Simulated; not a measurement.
# 5-layer 1T-SbTeI (AA) in a perpendicular field, part 2 of 3

Wanted: the out-of-plane response of the 5-layer 1T-SbTeI (AA). A positive field points along +c.

Plane-wave DFT, PBE-D3(BJ), built-in PAW.

So far. Step 2 (Relaxation): The lattice constant a goes from 4.277 to 4.244 Å.

**3. Atoms held, field 0, start network**

A sawtooth potential applies the field, turning back in the middle of the vacuum. With the dipole correction the typed value is the field outside the slab. The induced dipole is small, so the SCF threshold is tight.

The cell differs from the one that the last finished run ended in (c 88.637 → 48.943 Å).

input.yaml

```yaml
crystal:
  lattice:
    - [4.2443031134, 0.0, 0.0]
    - [-2.1221515567, 3.6756743176, 0.0]
    - [0.0, 0.0, 48.9429341642]
  atoms:
    - { symbol: I, position: [0.6666666667, 0.3333333333, 0.1838876266] }
    - { symbol: Sb, position: [0.0, 0.0, 0.2257089454] }
    - { symbol: Te, position: [0.3333333333, 0.6666666667, 0.2603767035] }
    - { symbol: I, position: [0.6666666667, 0.3333333333, 0.3229097634] }
    - { symbol: Sb, position: [0.0, 0.0, 0.3648852672] }
    - { symbol: Te, position: [0.3333333333, 0.6666666667, 0.3994283011] }
    - { symbol: I, position: [0.6666666667, 0.3333333333, 0.4617447413] }
    - { symbol: Sb, position: [0.0, 0.0, 0.5037324696] }
    - { symbol: Te, position: [0.3333333333, 0.6666666667, 0.5382553667] }
    - { symbol: I, position: [0.6666666667, 0.3333333333, 0.600591305] }
    - { symbol: Sb, position: [0.0, 0.0, 0.6425585756] }
    - { symbol: Te, position: [0.3333333333, 0.6666666667, 0.6770872891] }
    - { symbol: I, position: [0.6666666667, 0.3333333333, 0.7397275662] }
    - { symbol: Sb, position: [0.0, 0.0, 0.7816140859] }
    - { symbol: Te, position: [0.3333333333, 0.6666666667, 0.8161123734] }
kpoints:
  mp_grid: { grid: [12, 12, 1] }
  band_path:
    path: [[0, 0, 0], [0.5, 0, 0], [0.33333333, 0.33333333, 0], [0, 0, 0]]
    npoints: 16
hamiltonian:
  xc: pbe
  dispersion: d3bj
scf:
  occupations: { method: fermi_dirac, width: 0.02585 }
  convergence: { dr2_threshold: 1.0e-10 }
efield:
  axis: 3
  dipole_correction: true
  ramp_position: 0.97
  ramp_width: 0.06
  amplitude: 0
output:
  dos: { projected: true, e_range: [-6, 5] }
  bader: true
  write_potential: true
  write_density: true
  volumetric_format: npy
  elf: true
```

Run with:

```
$ dft run input.yaml --threads 4 --pin off --max-ram 12288MiB --backend cpu --events-out ev --progress --plain --runs-dir out
```

Numbers of over 12 decimals in the logs are rounded to 6 here.

What it wrote:

```text
[...]
Crystal: 15 atoms, lattice volume = 763.543 Å³
Basis set: ecut = 420 eV, 14869 PW (Γ)
Bands: 144, of which v1, the nominal top of the filled ones, is band 120 counted from 1 (119 counted from 0)
Symmetry: 6 space group operations
[...]
k-points: 19 of 144 (time reversal used)
[...]
SCF iter   1: F=—  HF=-104895.871171 eV  |F-HF|=—  |Δ(HF+E_count)|=         —  Δρ=1.48e-3  dr2=1.46e-1  ethr=1.77e-3  p=0.146 e·Å  D=3.45e-2 V/Å  ΔV_dip=-1.69 eV  dr2_dipole=9.70e-3  V_vac-E_F(+/−)=3.66/5.35 eV  ⟨swp⟩=7.1  Hψ=10798  notcnv=0  defer=158
efield: sawtooth ramp at fractional position 0.9700 (set: `efield.ramp_position`, or a place that a band, a saddle search or an elastic batch's reference lends), width 0.0600; the density the first Hamiltonian is built on has a dipole p = 0.146 e·Å; the dipole correction subtracts the counter field D = 3.45e-2 V/Å, which shifts the + side's vacuum level by -1.69 eV against the − side's; the planar-averaged density in the ramp window peaks in size at 1.2e-5 e/Å³
[...]
SCF iter   2: F=—  HF=-104895.914241 eV  |F-HF|=—  |Δ(HF+E_count)|=   4.31e-2  Δρ=2.32e-3  dr2=4.97e0  ethr=6.07e-5  p=0.187 e·Å  D=4.42e-2 V/Å  ΔV_dip=-2.16 eV  dr2_dipole=6.17e0  V_vac-E_F(+/−)=3.40/5.57 eV  ⟨swp⟩=3.1  Hψ=4776  notcnv=0  defer=306
[...]
SCF iter  19: F=-104895.847774 eV  HF=-104895.847774 eV  |F-HF|=5.38e-10  |Δ(HF+E_count)|=  1.46e-10  Δρ=6.05e-8  dr2=8.23e-11  ethr=1.00e-12  p=0.156 e·Å  D=3.70e-2 V/Å  ΔV_dip=-1.81 eV  dr2_dipole=5.14e-11  V_vac-E_F(+/−)=3.65/5.46 eV  ⟨swp⟩=16.5  Hψ=14991  notcnv=0
SCF 1 converged in 19 iterations: F = -104895.847774 eV  dr2 = 8.23e-11
[...]
NSCF: frozen V_eff on 49 k-points
efield: sawtooth ramp at fractional position 0.9700 (kept from the solve that this one continues, or follows in the run), width 0.0600; the density the first Hamiltonian is built on has a dipole p = 0.156 e·Å; the dipole correction subtracts the counter field D = 3.70e-2 V/Å, which shifts the + side's vacuum level by -1.81 eV against the − side's; the planar-averaged density in the ramp window peaks in size at 9.0e-6 e/Å³
[...]
SCF converged after 19 iterations
Free energy (F): -104895.847774 eV
[...]
Internal energy: -104895.845249 eV  (E = F + TS)
E sigma→0 (E₀):  -104895.846512 eV
Entropy (-TS):   -0.002524 eV (-0.168 meV/atom)
Fermi energy:    4.307783 eV
Dipole field:    D = 0.036978 V/Å  (p = 0.156031 e·Å, saw-weighted, corrected)
Work function:   Φ+ = 3.6529 eV   Φ− = 5.4627 eV
Levels:          The Fermi level and band energies are counted from a zero that moves with the ramp; work functions are not
[...]
--- Band table (eV; the first three rows and the last of 19) ---
  k-point 0: bands = [... 116 lower, 3.4136, 3.4136, 3.6419, 4.0930, 4.2659, 4.6513, 4.6660, 4.6660, ... 20 higher]
  k-point 1: bands = [... 116 lower, 3.4346, 3.5461, 3.8700, 4.2449, 4.3671, 4.6851, 4.7796, 4.8796, ... 20 higher]
  k-point 2: bands = [... 116 lower, 3.4105, 3.4553, 3.7948, 4.1999, 4.4610, 4.9351, 5.0417, 5.2764, ... 20 higher]
  k-point 18: bands = [... 116 lower, 2.7742, 2.8485, 3.1545, 3.6604, 5.0093, 5.5894, 5.5919, 5.9529, ... 20 higher]
--- Bader charges: 15 sites ---
  site symbol  charge [e]  shift [e]
     0      I     -0.3615     0.0000
     1     Sb      0.7178     0.0000
     2     Te     -0.3328     0.0000
     3      I     -0.3693     0.0000
     4     Sb      0.7005     0.0000
     5     Te     -0.3293     0.0000
     6      I     -0.3705     0.0000
     7     Sb      0.6998     0.0000
     8     Te     -0.3295     0.0000
     9      I     -0.3704     0.0000
    10     Sb      0.7004     0.0000
    11     Te     -0.3318     0.0000
    12      I     -0.3705     0.0000
    13     Sb      0.7124     0.0000
    14     Te     -0.3653     0.0000
  estimated error of the sums over rays = 6.1e-4 e
```

The job ended after 4.9 min (4 threads of Arm Neoverse V2, shared host; peak memory 5.1 GiB; 20 min of CPU time).

Numbers from this step:

```yaml
energy_at_zero_smearing: -104895.8465 eV
work_function_upper_face: 3.653 eV
work_function_lower_face: 5.463 eV
dipole_along_the_normal: 0.1560 e·Å
step_between_the_vacuum_levels: -1.810 eV
```

Running mean over a fixed 2.6 Å (it still follows the layers) of the planar mean; the ramp of the sawtooth is left out. Electron's electrostatic potential energy less the Fermi level against z:

```
z (Å)  electron's electrostatic potential energy less the Fermi level (eV)
    4                                                                 5.46
    5                                                                 5.46
    6                                                                 5.42
    7                                                                 4.67
    8                                                                 2.39
    9                                                               0.0375
   10                                                                -2.01
   11                                                                -3.16
   12                                                                -2.44
   13                                                               0.0492
   14                                                                 1.58
   15                                                                 1.03
   16                                                               -0.834
   17                                                                -2.67
   18                                                                -3.53
   19                                                                -2.52
   20                                                                0.269
   21                                                                 1.04
   22                                                                0.360
   23                                                                -1.63
   24                                                                -3.30
   25                                                                -3.78
   26                                                                -2.42
   27                                                                0.496
   28                                                                0.596
   29                                                               -0.328
   30                                                                -2.37
   31                                                                -3.88
   32                                                                -3.92
   33                                                                -2.18
   34                                                                0.577
   35                                                                0.270
   36                                                                -1.00
   37                                                                -3.05
   38                                                                -4.40
   39                                                                -4.02
   40                                                                -1.87
   41                                                                 1.10
   42                                                                 2.89
   43                                                                 3.60
   44                                                                 3.65
   45                                                                 3.65
```

The density of states has structure finer than the step of the table below, so its rows give means over 0.2 eV, whole bins alone (the curve runs from -6 to 1.99 eV). Peaks (eV: height): -2.99: 19.3, -2.55: 22.8, -1.97: 18.9, -1.64: 19.9, -1.48: 19.0, 1.33: 20.3, 1.61: 19.0.

Density of states against energy, zero at the Fermi level; means over each step:

```
energy (eV)  density of states (states/eV a cell)
       -5.8                                  2.21
       -5.6                                  3.08
       -5.4                                  4.66
       -5.2                                  5.62
       -5.0                                  7.05
       -4.8                                  9.76
       -4.6                                  9.47
       -4.4                                  12.9
       -4.2                                  12.8
       -4.0                                  12.5
       -3.8                                  12.9
       -3.6                                  13.0
       -3.4                                  14.7
       -3.2                                  13.6
       -3.0                                  14.2
       -2.8                                  15.2
       -2.6                                  14.2
       -2.4                                  13.8
       -2.2                                  14.7
       -2.0                                  14.8
       -1.8                                  11.7
       -1.6                                  15.9
       -1.4                                  13.6
       -1.2                                  9.69
       -1.0                                  8.20
       -0.8                                  6.00
       -0.6                                  4.25
       -0.4                                  2.84
       -0.2                                  1.44
        0.0                                  1.13
        0.2                                  1.22
        0.4                                  3.90
        0.6                                  5.62
        0.8                                  7.45
        1.0                                  9.24
        1.2                                  13.6
        1.4                                  13.7
        1.6                                  16.2
        1.8                                  14.2
```

Projected DOS per atom over height of the atomic layer and energy from the Fermi level. Layers: I Sb Te I Sb Te I Sb Te I Sb Te I Sb Te from below.

Values in states/eV, 22 rows by 15 columns, each cell a mean:
```
0.35 1.44 0.62 0.39 1.81 1.01 0.46 2.12 1.32 0.37 1.47 0.99 0.26 0.71 0.43
0.16 0.55 0.16 0.37 1.64 0.75 0.43 1.94 1.06 0.45 2.04 1.22 0.50 1.87 1.23
0.03 0.09 0.02 0.14 0.55 0.16 0.32 1.45 0.66 0.41 1.84 1.01 0.43 2.05 1.31
0.00 0.01 0.00 0.02 0.08 0.01 0.14 0.52 0.14 0.32 1.43 0.63 0.45 2.01 1.02
0.00 0.00 0.00 0.00 0.00 0.00 0.02 0.05 0.01 0.12 0.43 0.11 0.31 1.42 0.59
0.22 0.14 0.34 0.04 0.02 0.05 0.00 0.01 0.01 0.01 0.03 0.01 0.05 0.26 0.07
0.58 0.31 0.66 0.24 0.14 0.34 0.04 0.02 0.06 0.00 0.00 0.00 0.00 0.00 0.00
1.13 0.43 1.10 0.67 0.32 0.76 0.30 0.17 0.41 0.05 0.03 0.07 0.00 0.00 0.00
1.82 0.20 1.33 1.08 0.37 0.97 0.71 0.34 0.76 0.34 0.19 0.46 0.05 0.03 0.06
2.47 0.33 1.77 1.98 0.28 1.53 1.21 0.37 1.10 0.80 0.36 0.83 0.36 0.19 0.46
1.46 0.31 0.94 1.65 0.33 1.18 1.71 0.26 1.33 1.16 0.34 1.03 0.75 0.34 0.80
1.32 0.43 0.68 1.34 0.46 1.04 1.99 0.33 1.36 1.86 0.27 1.43 1.18 0.37 1.09
1.00 0.61 0.57 1.37 0.44 0.92 1.14 0.48 0.88 1.87 0.31 1.29 1.79 0.22 1.34
1.21 1.05 0.88 1.01 0.61 0.70 1.42 0.49 1.02 1.26 0.53 0.99 2.04 0.27 1.51
1.08 1.01 0.81 1.15 0.94 0.85 0.90 0.59 0.63 1.22 0.47 0.81 1.54 0.46 1.42
0.71 0.86 0.73 1.22 0.90 0.72 1.22 0.96 0.87 0.99 0.63 0.76 0.94 0.52 0.91
0.54 0.79 0.70 0.93 0.88 0.73 1.21 0.90 0.72 1.20 0.97 0.86 0.87 0.71 0.67
0.51 0.76 0.62 0.63 0.74 0.63 0.89 0.85 0.71 1.18 0.89 0.68 1.23 1.00 0.83
0.05 0.10 0.12 0.64 0.80 0.62 0.62 0.74 0.63 0.87 0.85 0.70 1.20 0.88 0.61
0.00 0.01 0.01 0.10 0.15 0.16 0.63 0.77 0.59 0.61 0.75 0.63 0.82 0.84 0.58
0.00 0.00 0.00 0.00 0.00 0.01 0.07 0.11 0.13 0.59 0.71 0.55 0.73 0.86 0.60
0.00 0.00 0.00 0.00 0.00 0.00 0.00 0.00 0.00 0.05 0.09 0.11 0.54 0.61 0.39
```
Columns: height of the atomic layer (Å) from 9 to 39.9 (not evenly spaced); rows upwards: energy from the Fermi level (eV) from -5.96 to 1.96.

The electronic bands at the labelled points (eV, zero at the Fermi level):

```
  point  band 117  band 118  band 119  band 120  band 121  band 122  band 123  band 124
      Γ     -0.89     -0.89     -0.67     -0.21     -0.04      0.34      0.36      0.36
halfway     -1.22     -0.99     -0.86     -0.42      0.31      0.82      0.99      1.19
      M     -1.63     -1.45     -1.21     -0.93      0.36      0.83      1.02      1.21
halfway     -1.57     -1.37     -1.05     -0.73      0.84      1.00      1.18      1.44
      K     -1.53     -1.46     -1.15     -0.65      0.70      1.28      1.28      1.65
halfway     -1.19     -1.00     -0.68     -0.28      0.55      0.82      1.09      1.29
      Γ     -0.89     -0.89     -0.67     -0.21     -0.04      0.34      0.36      0.36
```

Electrostatic potential energy in the ca plane at fractional y = 0.000, with atoms of Sb within 0.2 Å of it. With pseudopotentials it is smooth inside the atoms' cores, unlike the true potential.

Values in eV, 6 rows by 16 columns, each cell a mean:
```
  9   9   9   9   9   7 -11 -23  -4   8   9   8   6 -16 -22   0
  9   9   9   9   8   6   2  -4   4   6   8   7   6   0  -3   4
  9   9   9   9   6   3   6   6   3   3   7   5   3   6   6   2
  9   9   9   9   7   4   6   5   4   4   8   5   4   6   5   3
  9   9   9   9   8   7  -1 -11   2   7   8   8   6  -4 -10   4
  9   9   9   9   9   7 -13 -23  -6   8   9   8   6 -18 -23  -1
```
Columns run along c (16.0 Å, from fractional 0.08 to 0.41 of the cell; values clipped at the 3rd and 97th percentile), rows up along a (4.2 Å). Atoms in or near the plane, at fractional coordinates: Sb at (0.23, 0.00), Sb at (0.36, 0.00).

Valence density in the ca plane at fractional y = 0.000, with atoms of Sb within 0.2 Å of it. It is the smooth field of the valence electrons, not physical close to the nuclei.

Ten steps, logarithmic in the rise over the least value, from '0' (0 e/Å³) to '9' (18 e/Å³), each cell a mean:
```
00000000000000001258973100000000000136886310
00000000000000001235542110000000000123553210
00000000000000111112221111000000011112222111
00000000000001111111111111100001111111111111
00000000000011221100011111110001121110001111
00000000000011221100001121110011221110001112
00000000000011111100011111100001111110011111
00000000000001111111111111000000111111111111
00000000000000001123332110000000000112332211
00000000000000001246753100000000000125775210
00000000000000001369974100000000000137997310
```
Columns run along c (16.0 Å, from fractional 0.08 to 0.41 of the cell), rows up along a (4.2 Å). Atoms in or near the plane, at fractional coordinates: Sb at (0.23, 0.00), Sb at (0.36, 0.00).

ELF in the ca plane at fractional y = 0.000, with atoms of Sb within 0.2 Å of it. It is the smooth field of the valence electrons, not physical close to the nuclei.

Ten even steps from '0' (0.00) to '9' (0.77), each cell a mean:
```
00000000000000014530014321000000002552002432
00000000000011113553344432100001112454334443
00000000001355543455555555420014554345545555
00000000014689986333446778741137997533345677
00000000135899998421136788861158999741124678
00000000136899998521136778861159999841124677
00000000025799997422246788851148998632234678
00000000012578764344555667631026776434455667
00000000000123323454445543210012332355444544
00000000000000014541124421000000001453113432
00000000000000014520003321000000002551001432
```
Columns run along c (16.0 Å, from fractional 0.08 to 0.41 of the cell), rows up along a (4.2 Å). Atoms in or near the plane, at fractional coordinates: Sb at (0.23, 0.00), Sb at (0.36, 0.00).

The work function of the upper face is 3.65 eV.

**4. Atoms held, field 0.05 V/Å**

Changes to input.yaml since step 3:

```diff
@@ -37,6 +37,4 @@
   ramp_width: 0.06
-  amplitude: 0
+  amplitude: 0.05
 output:
-  dos: { projected: true, e_range: [-6, 5] }
-  bader: true
   write_potential: true
@@ -44,2 +42 @@
   volumetric_format: npy
-  elf: true
```

What it wrote:

```text
[...]
Crystal: 15 atoms, lattice volume = 763.543 Å³
Basis set: ecut = 420 eV, 14869 PW (Γ)
Bands: 144, of which v1, the nominal top of the filled ones, is band 120 counted from 1 (119 counted from 0)
Symmetry: 6 space group operations
[...]
k-points: 19 of 144 (time reversal used)
[...]
k-point 0: bands = [... 116 lower, 3.4042, 3.4042, 3.6409, 4.0884, 4.2747, 4.6557, 4.6766, 4.6766, ... 20 higher]
  k-point 1: bands = [... 116 lower, 3.4251, 3.5472, 3.8677, 4.2378, 4.3778, 4.6928, 4.7903, 4.8861, ... 20 higher]
  k-point 2: bands = [... 116 lower, 3.4008, 3.4569, 3.7927, 4.1915, 4.4720, 4.9404, 5.0525, 5.2794, ... 20 higher]
  k-point 18: bands = [... 116 lower, 2.7757, 2.8420, 3.1524, 3.6521, 5.0196, 5.5966, 5.5996, 5.9632, ... 20 higher]
[key lines of the parts left out:]
SCF converged after 29 iterations
Free energy (F): -104895.859127 eV
Fermi energy:    4.305773 eV
Dipole field:    D = 0.070635 V/Å  (p = 0.298051 e·Å, saw-weighted, corrected)
```

Run time: 5.4 min. Hardware: 4 threads; peak memory 4.5 GiB.

The dipole is 0.298 e·Å, 0.142 e·Å from its value without field.

**5. Single point, field -0.05 V/Å**

Changes to input.yaml since step 4:

```diff
@@ -37,3 +37,3 @@
   ramp_width: 0.06
-  amplitude: 0.05
+  amplitude: -0.05
 output:
```

What it wrote:

```text
[...]
Crystal: 15 atoms, lattice volume = 763.543 Å³
Basis set: ecut = 420 eV, 14869 PW (Γ)
Bands: 144, of which v1, the nominal top of the filled ones, is band 120 counted from 1 (119 counted from 0)
Symmetry: 6 space group operations
[...]
k-points: 19 of 144 (time reversal used)
[...]
k-point 0: bands = [... 116 lower, 3.4212, 3.4212, 3.6422, 4.0962, 4.2584, 4.6475, 4.6570, 4.6570, ... 20 higher]
  k-point 1: bands = [... 116 lower, 3.4423, 3.5449, 3.8713, 4.2504, 4.3581, 4.6784, 4.7706, 4.8741, ... 20 higher]
  k-point 2: bands = [... 116 lower, 3.4183, 3.4536, 3.7958, 4.2065, 4.4515, 4.9303, 5.0326, 5.2732, ... 20 higher]
  k-point 18: bands = [... 116 lower, 2.7725, 2.8536, 3.1559, 3.6672, 5.0002, 5.5803, 5.5876, 5.9439, ... 20 higher]
[key lines of the parts left out:]
SCF converged after 32 iterations
Free energy (F): -104895.843531 eV
Fermi energy:    4.308950 eV
Dipole field:    D = 0.003232 V/Å  (p = 0.013636 e·Å, saw-weighted, corrected)
```

It took 5.5 min on 4 threads; peak memory 4.5 GiB.

The dipole is 0.0136 e·Å, -0.142 e·Å from its value without field.

**6. Single point, field 0.1 V/Å**

Changes to input.yaml since step 5:

```diff
@@ -37,3 +37,3 @@
   ramp_width: 0.06
-  amplitude: -0.05
+  amplitude: 0.1
 output:
```

What it wrote:

```text
[...]
Crystal: 15 atoms, lattice volume = 763.543 Å³
Basis set: ecut = 420 eV, 14869 PW (Γ)
Bands: 144, of which v1, the nominal top of the filled ones, is band 120 counted from 1 (119 counted from 0)
Symmetry: 6 space group operations
[...]
k-points: 19 of 144 (time reversal used)
[...]
k-point 0: bands = [... 116 lower, 3.3926, 3.3926, 3.6393, 4.0824, 4.2854, 4.6607, 4.6895, 4.6895, ... 20 higher]
  k-point 1: bands = [... 116 lower, 3.4133, 3.5481, 3.8643, 4.2288, 4.3904, 4.7018, 4.8032, 4.8936, ... 20 higher]
  k-point 2: bands = [... 116 lower, 3.3888, 3.4581, 3.7895, 4.1810, 4.4848, 4.9464, 5.0654, 5.2823, ... 20 higher]
  k-point 18: bands = [... 116 lower, 2.7770, 2.8338, 3.1491, 3.6418, 5.0315, 5.6016, 5.6112, 5.9751, ... 20 higher]
[key lines of the parts left out:]
SCF converged after 26 iterations
Free energy (F): -104895.877572 eV
Fermi energy:    4.302908 eV
Dipole field:    D = 0.104202 V/Å  (p = 0.439690 e·Å, saw-weighted, corrected)
```

It took 5.1 min on 4 threads; peak memory 4.5 GiB; 20 min of CPU time.

The dipole is 0.440 e·Å, 0.284 e·Å from its value without field, and the gap 0.037 eV.

[end of part 2 of 3]

[Logs are printed without paths, hosts, clocks, repeated set-up lines and the standing remarks that a program may print on its own settings, such as how far it seeks lower states.]

[Hosts, paths, dates, database ids (printed as entryN), source tags and the programs' standing remarks are cut or masked in the printed files.]

[Maps of the electrostatic potential energy from the program leave out the sawtooth potential of an applied field or a dipole correction, so their vacuum need not be flat; planar profiles and work functions include it.]

[The density of states shown here was stored with 400 of the rows of the run's finer table, so its peaks can read low, often by over a quarter, or be missed, and its means over a window can be off by a tenth or more.]
